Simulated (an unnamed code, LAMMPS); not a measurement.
# Molecular dynamics of liquid diethyl ether at 300 K (75 atoms), part 2 of 3

Wanted: a short trajectory of liquid diethyl ether at 300 K (75 atoms) with its pair distributions.

unnamed code; Kohn-Sham DFT, LDA, PAW (set soft_2), plane waves.

The cell: 20 C, 5 O and 50 H. The network of contacts between molecules at the start is that of the classical potential that made the cell. The functional has no dispersion term. The density was typed from a rule of thumb and may lie off the real one at this temperature. Only the Γ point is sampled, in a cell whose shortest periodic width is 10 Å.

So far. Step 3 (Dynamics at 300 K): Mean square displacement from the first frame to the last: C 0.90 Å², O 0.40 Å², H 1.4 Å².

### Step 3. Dynamics at 300 K (continued)

Table of mean square displacement by time lag:

| time lag (fs) | C (Å²) | H (Å²) | O (Å²) |
| --- | --- | --- | --- |
| 0.5 | 1.6e-5 | 1.8e-4 | 1.3e-5 |
| 8.5 | 0.00362 | 0.0280 | 0.00311 |
| 17.0 | 0.00995 | 0.0552 | 0.00930 |
| 25.0 | 0.0161 | 0.0666 | 0.0159 |
| 42.0 | 0.0379 | 0.140 | 0.0366 |
| 50.0 | 0.0492 | 0.169 | 0.0468 |
| 58.5 | 0.0620 | 0.211 | 0.0579 |
| 67.0 | 0.0763 | 0.246 | 0.0702 |
| 75.0 | 0.0905 | 0.272 | 0.0819 |
| 83.5 | 0.106 | 0.306 | 0.0941 |
| 91.5 | 0.122 | 0.334 | 0.107 |
| 108.5 | 0.156 | 0.402 | 0.134 |
| 116.5 | 0.172 | 0.422 | 0.146 |
| 125.0 | 0.188 | 0.444 | 0.159 |
| 133.5 | 0.205 | 0.475 | 0.171 |
| 141.5 | 0.221 | 0.500 | 0.182 |
| 150.0 | 0.236 | 0.529 | 0.193 |
| 158.0 | 0.251 | 0.558 | 0.205 |
| 175.0 | 0.285 | 0.619 | 0.228 |
| 183.0 | 0.302 | 0.655 | 0.238 |
| 191.5 | 0.319 | 0.689 | 0.247 |
| 200.0 | 0.337 | 0.719 | 0.254 |

The drift taken off is the plain mean over atoms, not the centre of mass, so with hydrogen in the cell the heavy atoms' values at short lags are too large.

Over the second half of 400 fs the temperature averages 286 K with swings of 19 K r.m.s. From first frame to last H has the largest mean square displacement, 1.4 Å² at the end; the farthest move is 2.41 Å. The run spans 0.40 ps, too short for its means to be equilibrium values.

### Step 4. Local order late in the run

The g(r) is a mean over the second half; what follows it is taken at the last frame.

Density 0.71 g/cm³, 11.56 Å³ an atom.

Mean of 14 frames. Pair distribution functions g(r), in bins of 0.2 Å:

| r (Å) | total | H-H | H-C | H-O | C-C | C-O | O-O |
| --- | --- | --- | --- | --- | --- | --- | --- |
| 1.00 | 2.04 | 0.00 | 5.75 | 0.00 | 0.00 | 0.00 | 0.00 |
| 1.20 | 2.95 | 0.00 | 8.28 | 0.00 | 0.00 | 0.15 | 0.00 |
| 1.40 | 0.88 | 0.00 | 0.00 | 0.00 | 3.74 | 17.20 | 0.00 |
| 1.60 | 0.42 | 0.31 | 0.00 | 0.00 | 3.89 | 0.21 | 0.00 |
| 1.80 | 1.42 | 3.17 | 0.00 | 0.06 | 0.00 | 0.00 | 0.00 |
| 2.00 | 0.83 | 0.34 | 0.69 | 4.89 | 0.00 | 0.00 | 0.00 |
| 2.20 | 1.55 | 0.65 | 3.01 | 1.70 | 0.26 | 0.67 | 0.00 |
| 2.40 | 1.11 | 1.48 | 0.30 | 0.69 | 1.31 | 5.33 | 0.00 |
| 2.60 | 1.06 | 1.50 | 0.59 | 1.96 | 0.00 | 0.11 | 0.00 |
| 2.80 | 0.68 | 0.76 | 0.60 | 1.49 | 0.00 | 0.00 | 0.00 |
| 3.00 | 0.73 | 1.01 | 0.66 | 0.40 | 0.19 | 0.00 | 0.00 |
| 3.20 | 0.80 | 0.96 | 0.80 | 0.86 | 0.00 | 0.19 | 0.00 |
| 3.40 | 0.73 | 0.68 | 0.83 | 1.32 | 0.18 | 0.26 | 0.00 |
| 3.60 | 0.79 | 0.66 | 0.83 | 0.81 | 1.60 | 0.29 | 0.00 |
| 3.80 | 0.91 | 0.84 | 1.04 | 0.79 | 1.11 | 0.61 | 0.00 |
| 4.00 | 1.09 | 1.02 | 1.20 | 0.97 | 1.39 | 0.66 | 0.00 |
| 4.20 | 1.00 | 1.00 | 1.05 | 0.76 | 1.14 | 0.67 | 2.23 |
| 4.40 | 1.06 | 1.19 | 0.97 | 0.90 | 1.04 | 0.91 | 1.65 |
| 4.60 | 1.08 | 1.19 | 1.04 | 0.92 | 1.07 | 0.65 | 0.37 |

Bonds by pair of elements; cutoffs follow the first minimum of g(r), held within bounds set by covalent radii, and pairs that aren't listed don't count as bonded:

| pair A-B | cutoff (Å) | bonds | mean length (Å) | spread (Å) | shortest (Å) | B about A | A about B |
| --- | --- | --- | --- | --- | --- | --- | --- |
| H-C | 1.34 | 50 | 1.11 | 0.032 | 1.04 | 1 | 2.5 |
| C-C | 1.85 | 10 | 1.5 | 0.019 | 1.46 | 1 | 1 |
| C-O | 1.73 | 10 | 1.40 | 0.031 | 1.34 | 0.5 | 2 |

How many atoms have how many bonded neighbours:

| element | mean | 1 | 2 | 4 |
| --- | --- | --- | --- | --- |
| C | 4 | 0 | 0 | 20 |
| H | 1 | 50 | 0 | 0 |
| O | 2 | 0 | 5 | 0 |

Bond angles (no mean is given where the spread exceeds 20°):

| angle | count | mean (°) | spread (°) |
| --- | --- | --- | --- |
| C-C-H | 50 | 111 | 4.1 |
| H-C-H | 40 | 107 | 3.5 |
| H-C-O | 20 | 109 | 3.2 |
| C-C-O | 10 | 110 | 3.2 |
| C-O-C | 5 | 114 | 1.6 |

First main peaks of g(r), for some of the pairs, lie near 1.8 Å (H-H), 1.1 Å (H-C), 2.0 Å (H-O), 1.5 Å (C-C) and 1.4 Å (C-O). Counting bonds as in the table, all C atoms have 4, all H atoms have 1 and all O atoms have 2 bonded neighbours. The C-C-H angle averages 111° with a spread of 4°.

### Step 5. Single point at the last frame

The last frame is solved once more, with the analyses that the dynamics left out.

input.yaml

```yaml
crystal:
  lattice:
    - [9.53465, 0.0, 0.0]
    - [0.0, 9.53465, 0.0]
    - [0.0, 0.0, 9.53465]
  atoms:
    - { symbol: C, position: [0.91128, 0.19206, 0.71529] }
    - { symbol: C, position: [0.96614, 0.04628, 0.6976] }
    - { symbol: O, position: [0.93398, 0.00957, 0.56077] }
    - { symbol: C, position: [0.99274, 0.87414, 0.5238] }
    - { symbol: C, position: [0.92718, 0.82855, 0.3893] }
    - { symbol: H, position: [0.91809, 0.23901, 0.82014] }
    - { symbol: H, position: [0.79688, 0.18633, 0.68362] }
    - { symbol: H, position: [0.96879, 0.25847, 0.64695] }
    - { symbol: H, position: [0.08293, 0.03777, 0.72355] }
    - { symbol: H, position: [0.91393, 0.96756, 0.76973] }
    - { symbol: H, position: [0.97587, 0.80262, 0.61142] }
    - { symbol: H, position: [0.10816, 0.89014, 0.52054] }
    - { symbol: H, position: [0.9288, 0.90811, 0.31062] }
    - { symbol: H, position: [0.81714, 0.80776, 0.4113] }
    - { symbol: H, position: [0.9678, 0.72793, 0.34247] }
    - { symbol: C, position: [0.16445, 0.25081, 0.39388] }
    - { symbol: C, position: [0.18961, 0.14835, 0.27825] }
    - { symbol: O, position: [0.13441, 0.19916, 0.14806] }
    - { symbol: C, position: [0.17545, 0.12851, 0.02983] }
    - { symbol: C, position: [0.11163, 0.98281, 0.01958] }
    - { symbol: H, position: [0.23416, 0.35165, 0.37497] }
    - { symbol: H, position: [0.1961, 0.20414, 0.48915] }
    - { symbol: H, position: [0.0477, 0.29256, 0.40699] }
    - { symbol: H, position: [0.31058, 0.13741, 0.26106] }
    - { symbol: H, position: [0.14736, 0.0417, 0.30063] }
    - { symbol: H, position: [0.29042, 0.11835, 0.02518] }
    - { symbol: H, position: [0.14865, 0.18395, 0.93529] }
    - { symbol: H, position: [0.14319, 0.93672, 0.91863] }
    - { symbol: H, position: [0.99527, 0.99654, 0.03729] }
    - { symbol: H, position: [0.13422, 0.90733, 0.10322] }
    - { symbol: C, position: [0.56081, 0.35805, 0.44565] }
    - { symbol: C, position: [0.62931, 0.2223, 0.40328] }
    - { symbol: O, position: [0.56497, 0.18328, 0.27673] }
    - { symbol: C, position: [0.6295, 0.07816, 0.20866] }
    - { symbol: C, position: [0.61458, 0.08601, 0.05261] }
    - { symbol: H, position: [0.44583, 0.34261, 0.46661] }
    - { symbol: H, position: [0.57013, 0.43727, 0.35919] }
    - { symbol: H, position: [0.60273, 0.41006, 0.5422] }
    - { symbol: H, position: [0.74522, 0.22399, 0.38472] }
    - { symbol: H, position: [0.60315, 0.14017, 0.48251] }
    - { symbol: H, position: [0.59066, 0.97181, 0.24107] }
    - { symbol: H, position: [0.73666, 0.08153, 0.24261] }
    - { symbol: H, position: [0.69616, 0.15142, 0.00927] }
    - { symbol: H, position: [0.50936, 0.12886, 0.02985] }
    - { symbol: H, position: [0.62732, 0.98107, 0.00453] }
    - { symbol: C, position: [0.35934, 0.04256, 0.6618] }
    - { symbol: C, position: [0.48658, 0.95383, 0.694] }
    - { symbol: O, position: [0.44416, 0.81791, 0.72948] }
    - { symbol: C, position: [0.55478, 0.72234, 0.74574] }
    - { symbol: C, position: [0.50578, 0.57895, 0.78699] }
    - { symbol: H, position: [0.2895, 0.99224, 0.59431] }
    - { symbol: H, position: [0.38781, 0.14387, 0.61189] }
    - { symbol: H, position: [0.30257, 0.05985, 0.75971] }
    - { symbol: H, position: [0.55789, 0.93645, 0.60116] }
    - { symbol: H, position: [0.55084, 0.00583, 0.7785] }
    - { symbol: H, position: [0.63418, 0.75834, 0.81405] }
    - { symbol: H, position: [0.61582, 0.70627, 0.65109] }
    - { symbol: H, position: [0.44188, 0.52834, 0.70456] }
    - { symbol: H, position: [0.43153, 0.56166, 0.87232] }
    - { symbol: H, position: [0.59832, 0.51425, 0.8026] }
    - { symbol: C, position: [0.83819, 0.50912, 0.95968] }
    - { symbol: C, position: [0.79638, 0.60379, 0.08283] }
    - { symbol: O, position: [0.66656, 0.66137, 0.06648] }
    - { symbol: C, position: [0.5934, 0.69071, 0.19243] }
    - { symbol: C, position: [0.45978, 0.75103, 0.14958] }
    - { symbol: H, position: [0.84279, 0.58118, 0.86516] }
    - { symbol: H, position: [0.75932, 0.4267, 0.93855] }
    - { symbol: H, position: [0.94063, 0.46371, 0.97232] }
    - { symbol: H, position: [0.78696, 0.52989, 0.17547] }
    - { symbol: H, position: [0.87963, 0.68836, 0.11463] }
    - { symbol: H, position: [0.66207, 0.75744, 0.26502] }
    - { symbol: H, position: [0.57877, 0.59289, 0.24721] }
    - { symbol: H, position: [0.39166, 0.76505, 0.23982] }
    - { symbol: H, position: [0.40399, 0.68104, 0.07439] }
    - { symbol: H, position: [0.45981, 0.85443, 0.10089] }
kpoints:
  mp_grid: { grid: [1, 1, 1] }
hamiltonian:
  xc: lda
scf:
  occupations: { method: fixed }
output:
  forces: true
  stress: true
  populations: true
  dos:
    method: { smearing: { sigma: 0.15 } }
    de: 0.1
    projected: { site_lists: { C: [C], H: [H], O: [O] } }
  eigenvalues: true
  write_density: true
  write_potential: true
  volumetric_format: npy
```

Command:

```console
$ dft run input.yaml --threads 4 --pin off --max-ram 8192MiB --backend cpu --events-out ev --progress --plain --runs-dir out
```

Numbers of over 12 decimals in the logs are rounded to 6 here.

What it wrote:

```text
[...]
Crystal: 75 atoms, lattice volume = 866.791 Å³
Basis set: ecut = 420 eV, 16879 PW (Γ)
Bands: 155, of which v1, the nominal top of the filled ones, is band 80 counted from 1 (79 counted from 0)
Symmetry: 1 space group operations
[...]
k-points: 1
[...]
SCF iter   1: F=—  HF=-8418.377887 eV  |F-HF|=—  |Δ(HF+E_count)|=         —  Δρ=8.84e-3  dr2=5.75e-1  ethr=1.77e-3  ⟨swp⟩=5.0  Hψ=546  notcnv=0  defer=73
[...]
SCF iter  10: F=-8418.219879 eV  HF=-8418.219879 eV  |F-HF|=3.06e-8  |Δ(HF+E_count)|=   2.47e-7  Δρ=7.82e-7  dr2=9.32e-9  ethr=6.25e-11  ⟨swp⟩=23.0  Hψ=1450  notcnv=0
SCF 1 converged in 10 iterations: F = -8418.219879 eV  dr2 = 9.32e-9
[...]
SCF converged after 10 iterations
Free energy (F): -8418.219879 eV
[...]
Internal energy: -8418.219879 eV  (E = F + TS)
E sigma→0 (E₀):  -8418.219879 eV
Fermi energy:    -2.048959 eV
[...]
--- Forces (eV/Å), atoms counted from 1 ---
  atom   1  C     -1.46670664    -0.84606691     0.53439759
  atom   2  C      0.21266423    -0.51529642     0.98987133
  atom   3  O      0.53537741    -1.25574583    -0.77920119
  atom   4  C      0.24522609     1.69492015     0.00960564
  atom   5  C      0.07986881    -1.49641087     0.55816348
  atom   6  H      0.03908176    -0.28739148     0.26984720
  atom   7  H      0.81832010     0.38967437     0.17517675
  atom   8  H      0.46314266     0.92978995    -1.01607500
  atom   9  H     -0.72704243     0.11311319    -0.42803734
  atom  10  H      0.21775583     0.47263302    -0.09517909
  atom  11  H     -0.32119754    -0.49499577     0.30894633
  atom  12  H      0.02934703    -0.17413210    -0.30025961
  atom  13  H      0.25703815     0.92149055    -0.78926617
  atom  14  H     -0.57488710    -0.06433881     0.00804712
[...]
atom  74  H      0.28126038     0.11338315     0.30085780
  atom  75  H      0.53931665     0.32247275    -0.27631100
  max |Σ_I F_I| component: 5.94e-5 eV/Å
--- Stress (GPa, compression-positive) ---
       -0.455862      -0.233314       0.416660
       -0.233314      -0.771544      -0.566791
        0.416660      -0.566791       0.853234
  P = ⅓ Tr σ = -0.1247 GPa (-1.247 kbar)
--- Band table (eV) ---
[...]
--- Löwdin populations: 75 sites ---
  site symbol       q [e]
     0      C      4.4843
     1      C      4.0398
     2      O      6.3352
[...]
74      H      0.8069
  spilling = 0.012344 (of n_electrons = 160.000000)
```

Run time: 3.5 s. Hardware: 4 threads of Arm Neoverse V2, shared host; peak memory 0.68 GiB.

The run gave:

* free energy: -8418.2199 eV
* free energy per atom: -112.2429 eV/atom
* SCF cycles: 10
* pressure: -0.1247 GPa
* r.m.s. force component: 0.7488 eV/Å
* longest force: 3.487 eV/Å
* Fermi energy: -2.049 eV
* gap (highest filled to lowest empty level): 4.344 eV
* spilling of the projection: 0.01234

Length of the force by element:

| element | coordination | atoms | mean length of the force (eV/Å) | spread | least | most |
| --- | --- | --- | --- | --- | --- | --- |
| C | all | 20 | 1.67 | 0.701 | 0.409 | 3.49 |
| H | all | 50 | 0.858 | 0.514 | 0.217 | 2.22 |
| O | all | 5 | 1.35 | 0.495 | 0.609 | 2.09 |

Löwdin charges by element (they lack the spilled electrons, 0.026 e an atom on average):

| element | coordination | atoms | mean charge (e) | spread | least | most |
| --- | --- | --- | --- | --- | --- | --- |
| C | all | 20 | -0.268 | 0.215 | -0.508 | -0.039 |
| H | all | 50 | 0.179 | 0.0227 | 0.127 | 0.222 |
| O | all | 5 | -0.323 | 0.009 | -0.335 | -0.310 |

States in the cell by windows of 1 eV, zero at the Fermi level; the larger projections on atomic orbitals stand beside the total:

| from (eV) | to (eV) | total | C p | H s | O p | C s |
| --- | --- | --- | --- | --- | --- | --- |
| -10 | -9 | 14.8 | 3.1 | 4.4 | 1.9 | 4.8 |
| -9 | -8 | 4.8 | 1.3 | 1.5 | 0.3 | 1.2 |
| -8 | -7 | 1.2 | 0.6 | 0.2 | 0.3 | 0.0 |
| -7 | -6 | 17.4 | 9.6 | 3.6 | 3.5 | 0.4 |
| -6 | -5 | 14.7 | 9.4 | 2.9 | 1.8 | 0.3 |
| -5 | -4 | 12.0 | 7.6 | 3.5 | 0.5 | 0.1 |
| -4 | -3 | 28.9 | 17.3 | 9.0 | 2.0 | 0.1 |
| -3 | -2 | 17.0 | 8.5 | 5.7 | 2.4 | 0.1 |
| -2 | -1 | 8.8 | 3.0 | 2.4 | 3.0 | 0.1 |
| -1 | 0 | 7.9 | 0.8 | 1.9 | 5.0 | 0.0 |
| 0 | 1 | 2.1 | 0.2 | 0.5 | 1.3 | 0.0 |
| 1 | 4 | 0.0 | 0.0 | 0.0 | 0.0 | 0.0 |
| 4 | 5 | 2.5 | 0.3 | 0.9 | 0.0 | 0.4 |

With fixed occupations the program's Fermi level is the highest filled level; weight inside the gap is the broadening of levels at its edges.

Between -22 and -10 eV lie 30 more states.

The levels nearest the highest filled one (over half full), pooled over k-points and spins:

| level less the highest filled one (eV) | occupation |
| --- | --- |
| -1.48 | 2 |
| -0.361 | 2 |
| -0.249 | 2 |
| -0.211 | 2 |
| -0.103 | 2 |
| 0 | 2 |
| 4.34 | 0 |
| 5.04 | 0 |
| 5.15 | 0 |
| 5.25 | 0 |
| 5.38 | 0 |
| 5.41 | 0 |

[end of part 2 of 3]

[Logs are printed without paths, hosts, clocks, repeated set-up lines and the standing remarks that a program may print on its own settings, such as how far it seeks lower states.]

[Hosts, paths, dates, database ids (printed as entryN), source tags and the programs' standing remarks are cut or masked in the printed files.]
